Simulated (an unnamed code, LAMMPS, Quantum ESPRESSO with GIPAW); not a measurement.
# 29Si and 27Al NMR of a model of hydrous aluminosilicate glass, part 2 of 2

LAMMPS, the unnamed code and Quantum ESPRESSO with GIPAW; PBE.

So far. Step 1 (Melt and quench): After the quench: 2 Li and 2 Na replaced by H on a nearby oxygen, under-bonded ones first and one H each. Step 3 (Field gradients): The largest coupling is 17.3 MHz, on Al6 (Al[4]).

**6. NMR parameters atom by atom**

A spectrum shows classes of sites and no single atoms, so each atom is labelled by its neighbours.

To turn shieldings into shifts, lines fitted to measured solids are used. 29Si: δ = (307.4 − σ) / 1.249, zero at TMS, fitted to 10 measured sites in Al2Si2O5(OH)4, Al2SiO5, BaSiO3, Li2Si2O5, LiAlSi2O6, Mg3Si4O10(OH)2, SiO2, SrLi2SiO4 and Zn4Si2O7(OH)2·H2O, with a scatter of 1.5 ppm (standard error over the points kept); 27Al: δ = (560.1 − σ) / 0.902, zero at aqueous Al3+, fitted to 7 measured sites in Al2O3, Al2PO4(OH)3, Al2SiO5, AlOOH, AlPO4 and Na2Al2B2O7, with a scatter of 4.1 ppm (standard error over the points kept); 17O: δ = (262.5 − σ) / 1.175, zero at liquid water, fitted to 6 measured sites in Al2O3, Li2SO4·H2O, MgO and SiO2, with a scatter of 5.3 ppm (standard error over the points kept). Those crystals were relaxed in atoms and cell by the unnamed code on the PAW set used for this model (soft_2). The σ that goes into the lines is σ_iso plus the shape term of a spherical sample, 7.5 ppm here. No line is used for 1H: its fit to 5 measured sites scatters by 1.0 ppm, over our bar. The silicon line rests on four-coordinate oxides alone. Of the shifts, some of 27Al (fitted from 12.6 to 70.3 ppm) lie beyond the fitted range, where the error can exceed the scatter.

The shieldings hold no macroscopic shape term. Neighbours count within bond cut-offs, each next neighbour once, also across a shared edge; Qn counts bridges to any network cation, and angles are those at anions between two network cations; modifiers count anions within a fixed reach (Li 2.6, Na and Ca 3.0, Sr 3.2, Ba 3.4, K 3.45 Å to O), and bonds to H stay out of an anion's mean; (×n) marks like atoms. Qn is a tetrahedron with n bridging anions; a number in brackets is a coordination number. C_Q is for 27Al, 2H and 17O.

```csv
atom,surroundings,further,mean bond (Å),bridge angle (°),σ_iso (ppm),span (ppm),δ_iso (ppm),C_Q (MHz),η_Q
Si1,Q4,"next 4 Al, 1 Si (an anion bridges three)",1.638,145,422.0,90.0,-97.9,-,-
Si2,Q4,"next 3 Al, 1 Si",1.642,132,410.2,99.0,-88.4,-,-
Si3,Q4,"next 3 Al, 1 Si",1.644,129,405.1,123.0,-84.3,-,-
Si4,Q4,"next 3 Al, 1 Si",1.638,139,414.4,83.0,-91.8,-,-
Si5,Q4,"next 3 Al, 2 Si (an anion bridges three)",1.641,145,421.0,75.2,-97.0,-,-
Al6,Al[4],"next 2 Al, 3 Si (an anion bridges three) (a shared edge)",1.777,136,493.6,126.1,65.4,17.26,0.86
Al7,Al[5],"next 2 Al, 4 Si (an anion bridges three) (a shared edge)",1.864,129,515.8,105.0,40.7,10.23,0.86
Al8,Al[4],"next 2 Al, 3 Si (an anion bridges three)",1.780,130,492.5,23.7,66.6,10.36,0.17
Al9,Al[4],"next 2 Al, 2 Si",1.771,128,484.3,115.0,75.7,-16.84,0.63
Al10,Al[4],"next 3 Al, 2 Si (an anion bridges three)",1.774,130,487.1,100.4,72.5,-13.43,0.93
Al11,Al[4],"next 3 Al, 2 Si (an anion bridges three)",1.765,136,486.9,71.3,72.9,11.32,0.96
H12,H on an Al-O-Si bridge,next anion at 1.88 Å,1.000,-,15.34,24.9,-,0.209,0.13
H13,H on an Al-O-Si bridge,next anion at 2.13 Å,0.989,-,16.22,23.3,-,0.234,0.11
H14,H on an Al-O-Al bridge,next anion at 2.46 Å,0.977,-,19.84,20.2,-,0.273,0.08
H15,H on an Al-O-Si bridge,next anion at 2.10 Å,0.992,-,15.43,24.7,-,0.226,0.12
O16,bridging Al-O-Si,-,1.672,142,221.3,80.3,28.7,-4.23,0.53
O17,bridging Al-O-Si,-,1.672,139,199.0,48.2,47.7,-4.25,0.55
O18,bridging Si-O-Si,-,1.642,128,196.1,59.6,50.1,-5.46,0.33
O19,bridging Al-O-Si,-,1.689,129,194.5,58.8,51.4,-4.04,0.98
O20,bridging Al-O-Al,-,1.691,127,225.2,80.1,25.3,-1.91,0.65
O21,bridging Si-O-Si,-,1.634,177,201.4,90.2,45.6,-6.66,0.03
O22,bridging Al-OH-Si,-,1.783,119,227.8,55.5,23.1,7.60,0.94
O23,O on 3 (AlAlSi),-,1.804,-,193.6,63.6,52.2,-4.24,0.74
O24,bridging Al-OH-Si,-,1.802,122,225.0,42.6,25.5,7.63,0.86
O25,bridging Al-O-Si,-,1.697,133,196.7,48.7,49.5,-3.81,0.73
O26,bridging Al-O-Si,-,1.677,128,204.5,54.6,43.0,-4.11,0.40
O27,bridging Al-OH-Si,-,1.788,141,209.2,66.4,39.0,7.35,0.63
O28,bridging Al-O-Si,-,1.675,119,198.7,50.8,47.9,-3.64,0.85
O29,bridging Al-O-Si,-,1.661,139,200.9,57.1,46.0,-3.85,0.35
O30,bridging Al-OH-Al,-,1.867,122,234.7,44.4,17.2,-7.38,0.77
O31,bridging Al-O-Al,-,1.693,133,232.6,66.3,19.0,-2.36,0.63
O32,O on 3 (AlAlAl),-,1.795,-,222.3,59.3,27.8,3.61,0.19
O33,bridging Al-O-Si,-,1.670,145,212.7,81.8,36.0,-4.61,0.27
O34,bridging Si-O-Si,-,1.655,134,178.9,66.1,64.7,-5.54,0.25
O35,bridging Al-O-Si,-,1.683,134,206.3,60.7,41.4,-4.44,0.10
O36,O on 3 (AlAlSi),-,1.835,-,185.0,59.9,59.5,-4.36,0.94
```

Gathered by surroundings (P_Q = |C_Q| (1 + η²/3)^½):

```csv
nucleus,surroundings,atoms,scale,mean (ppm),range (ppm),mean P_Q (MHz)
29Si,Q4,5,δ_iso,-91.9,-97.9 to -84.3,-
27Al,Al[4],5,δ_iso,70.6,65.4 to 75.7,15.16
27Al,Al[5],1,δ_iso,40.7,-,11.42
1H,H on an Al-O-Si bridge,3,σ_iso,15.66,15.34 to 16.22,-
1H,H on an Al-O-Al bridge,1,σ_iso,19.84,-,-
17O,O on 3 (AlAlSi),2,δ_iso,55.9,52.2 to 59.5,4.79
17O,bridging Si-O-Si,3,δ_iso,53.5,45.6 to 64.7,5.94
17O,bridging Al-O-Si,9,δ_iso,43.5,28.7 to 51.4,4.33
17O,bridging Al-OH-Si,3,δ_iso,29.2,23.1 to 39.0,8.33
17O,O on 3 (AlAlAl),1,δ_iso,27.8,-,3.63
17O,bridging Al-O-Al,2,δ_iso,22.2,19.0 to 25.3,2.28
17O,bridging Al-OH-Al,1,δ_iso,17.2,-,8.08
```

Simulated spectrum: 29Si MAS at 12.5 kHz, 18.8 T (159.2 MHz), lines broadened by 6 ppm; rigid lattice, with dipolar and J couplings left out.

δ (ppm), intensity and a bar:
```
     25.1       0.00 
     18.4       0.00 
     11.8       0.00 
      5.1       0.00 
     -1.6       0.00 
     -8.2       0.02 #
    -14.9       0.01 
    -21.5       0.01 
    -28.2       0.00 
    -34.8       0.00 
    -41.5       0.00 
    -48.1       0.00 
    -54.8       0.00 
    -61.4       0.00 
    -68.1       0.01 
    -74.7       0.02 #
    -81.4       0.27 ########
    -88.0       0.81 ########################
    -89.7       0.83 #########################
    -94.7       0.82 #########################
    -96.9       1.00 ##############################
   -101.3       0.33 ##########
   -108.0       0.02 #
   -114.6       0.01 
   -121.3       0.00 
   -127.9       0.00 
   -134.6       0.00 
   -141.2       0.00 
   -147.9       0.00 
   -154.6       0.00 
   -161.2       0.01 
   -167.9       0.02 #
   -174.5       0.02 
   -181.2       0.00 
   -187.8       0.00 
   -194.5       0.00 
   -201.1       0.00 
   -207.2       0.00
```

Well-separated maxima, weaker and overlapping ones left out (ppm: height): -89.7: 0.83, -96.9: 1.00. Spinning sidebands lie 79 ppm apart.

Simulated spectrum: 27Al fast MAS, 23.5 T (260.9 MHz), central transition to second order, lines broadened by 4 ppm; rigid lattice, with dipolar and J couplings and satellite transitions left out.

(δ (ppm), intensity): (93.7, 0.00), (90.2, 0.00), (86.8, 0.00), (83.3, 0.00), (79.8, 0.01), (76.3, 0.03), (72.9, 0.16), (69.4, 0.29), (65.9, 0.43), (62.4, 0.82), (59.0, 0.94), (56.4, 1.00), (55.5, 1.00), (52.0, 0.94), (48.5, 0.65), (45.1, 0.47), (41.6, 0.46), (38.1, 0.47), (34.6, 0.50), (31.2, 0.61), (28.8, 0.68), (27.7, 0.65), (24.2, 0.35), (20.7, 0.22), (17.3, 0.16), (13.8, 0.08), (10.3, 0.06), (6.8, 0.04), (3.4, 0.04), (-0.1, 0.03), (-3.6, 0.03), (-7.1, 0.01), (-10.6, 0.00), (-14.0, 0.00), (-17.5, 0.00), (-21.0, 0.00), (-24.5, 0.00), (-27.6, 0.00)

Well-separated maxima, weaker and overlapping ones left out (ppm: height): 56.4: 1.00, 28.8: 0.68.

Simulated spectrum: 17O fast MAS, 9.4 T (54.3 MHz), central transition to second order, lines broadened by 12 ppm; rigid lattice, with dipolar and J couplings and satellite transitions left out.

| δ (ppm) | intensity |
| --- | --- |
| 122 | 0.00 |
| 108 | 0.00 |
| 94 | 0.00 |
| 80 | 0.00 |
| 65 | 0.01 |
| 51 | 0.09 |
| 37 | 0.31 |
| 22 | 0.74 |
| 12 | 1.00 |
| 8 | 0.97 |
| -6 | 0.62 |
| -21 | 0.41 |
| -35 | 0.24 |
| -49 | 0.13 |
| -64 | 0.09 |
| -78 | 0.08 |
| -92 | 0.09 |
| -106 | 0.07 |
| -121 | 0.08 |
| -135 | 0.08 |
| -149 | 0.07 |
| -164 | 0.04 |
| -178 | 0.03 |
| -192 | 0.02 |
| -207 | 0.02 |
| -221 | 0.02 |
| -235 | 0.02 |
| -249 | 0.01 |
| -264 | 0.01 |
| -278 | 0.01 |
| -292 | 0.01 |
| -307 | 0.00 |
| -321 | 0.00 |
| -335 | 0.00 |
| -350 | 0.00 |
| -364 | 0.00 |
| -377 | 0.00 |

Well-separated maxima, weaker and overlapping ones left out (ppm: height): 12: 1.00.

**7. Summary of results**

```yaml
non_bridging_anions_with_oh_per_network_cation: 0.00
29si_in_q4: 5 atoms, mean δ_iso -91.9 ppm
27al_al_with_4_neighbours: 5 atoms, mean δ_iso 70.6 ppm, mean P_Q 15.16 MHz
27al_al_with_5_neighbours: 1 atom, mean δ_iso 40.7 ppm, mean P_Q 11.42 MHz
1h_h_on_an_al_o_si_bridge: 3 atoms, mean σ_iso 15.66 ppm
1h_h_on_an_al_o_al_bridge: 1 atom, mean σ_iso 19.84 ppm
17o_o_on_3_alalsi: 2 atoms, mean δ_iso 55.9 ppm, mean P_Q 4.79 MHz
17o_bridging_si_o_si: 3 atoms, mean δ_iso 53.5 ppm, mean P_Q 5.94 MHz
17o_bridging_al_o_si: 9 atoms, mean δ_iso 43.5 ppm, mean P_Q 4.33 MHz
17o_bridging_al_oh_si: 3 atoms, mean δ_iso 29.2 ppm, mean P_Q 8.33 MHz
17o_o_on_3_alalal: 1 atom, mean δ_iso 27.8 ppm, mean P_Q 3.63 MHz
17o_bridging_al_o_al: 2 atoms, mean δ_iso 22.2 ppm, mean P_Q 2.28 MHz
17o_bridging_al_oh_al: 1 atom, mean δ_iso 17.2 ppm, mean P_Q 8.08 MHz
```

**Reading.** The 36 atoms fall into 12 classes of surroundings; 29Si covers δ_iso -97.9 to -84.3 ppm over Q4. Higher coordination shields Al: the mean shift drops by 30 ppm for each further neighbour, judged on single atoms in some classes. The shorter a proton's hydrogen bond, the less it is shielded (correlation +0.93 over 4 atoms). Al-O-Si bridges have a mean P_Q of 4.3 MHz and Si-O-Si bridges 5.9 MHz, the drop that parts them in ¹⁷O MQMAS. Over the 5 sites of class Q4, δ_iso falls with the mean bridging angle, by 0.78 ppm for each degree (correlation -0.99; few points, so a rough guide). Over the 5 sites of class Al[4], δ_iso falls with the mean bond length, by 5.6 ppm for each 0.01 Å (correlation -0.75; few points, so a rough guide). The cell shrank by 0.9 % in volume. A cell this small, quenched at 50 K/ps, samples local units but gives no reliable shares of them. Strain and the lack of motion tend to raise the couplings of tetrahedral and modifier sites above measured ones. The protons were placed by hand on the quenched network, so some sit on bridging oxygens, where a real glass might have hydrolysed the bridge. In tests on four oxide crystals this set-up gave field gradients 2 to 6 % above those of a second PAW code at oxygen, and 10 % below at Al in corundum. Shieldings of H without the shape term lie 7.5 ppm below those of a spherical sample. Hydrogen's values are less sure: it is a fixed classical nucleus here, and the bulk susceptibility matters on its narrow scale. The k mesh (2×2×2, shifted) is coarse and was not converged for this cell.

Wall times in the study that this comes from, which may hold more runs than are used here (36 atoms), on shared hosts:

| program | run | level | formula | k-mesh | cutoff | hardware | wall time |
| --- | --- | --- | --- | --- | --- | --- | --- |
| LAMMPS | dynamics of 62075 steps in all | – | Na2Li2Al6Si5O21 | – | – | 1 thread of Intel Xeon at 2.30GHz | – |
| unnamed code | cell relaxation | PBE-D3(BJ) | Al6Si5H4O21 | 2×2×2 | 420 eV | 8 threads of Arm Neoverse N1 | 4 min |
| unnamed code | SCF and fields at the nuclei | PBE | Al6Si5H4O21 | 2×2×2 | 420 eV | 8 threads of Arm Neoverse N1 | 12 s |
| Quantum ESPRESSO's pw.x | SCF | PBE | Al6Si5H4O21 | 2×2×2 | 50 Ry | 8 MPI ranks of Arm Neoverse N1 | – |
| Quantum ESPRESSO's gipaw.x | NMR shieldings | PBE | Al6Si5H4O21 | 2×2×2 | 50 Ry | 8 MPI ranks of Arm Neoverse N1 | – |

Each time is that of one step. Some steps read the files of earlier runs, which need not all be listed here.

[Logs are printed without paths, hosts, clocks, repeated set-up lines and the standing remarks that a program may print on its own settings, such as how far it seeks lower states.]

[Hosts, paths, dates, database ids (printed as entryN), source tags and the programs' standing remarks are cut or masked in the printed files.]

[Where a shifted k mesh is named, it is that of the shielding runs; field gradients and relaxations by the unnamed code can have run on the unshifted mesh.]

[This study's Quantum ESPRESSO runs used a patched development version (8.0dev).]
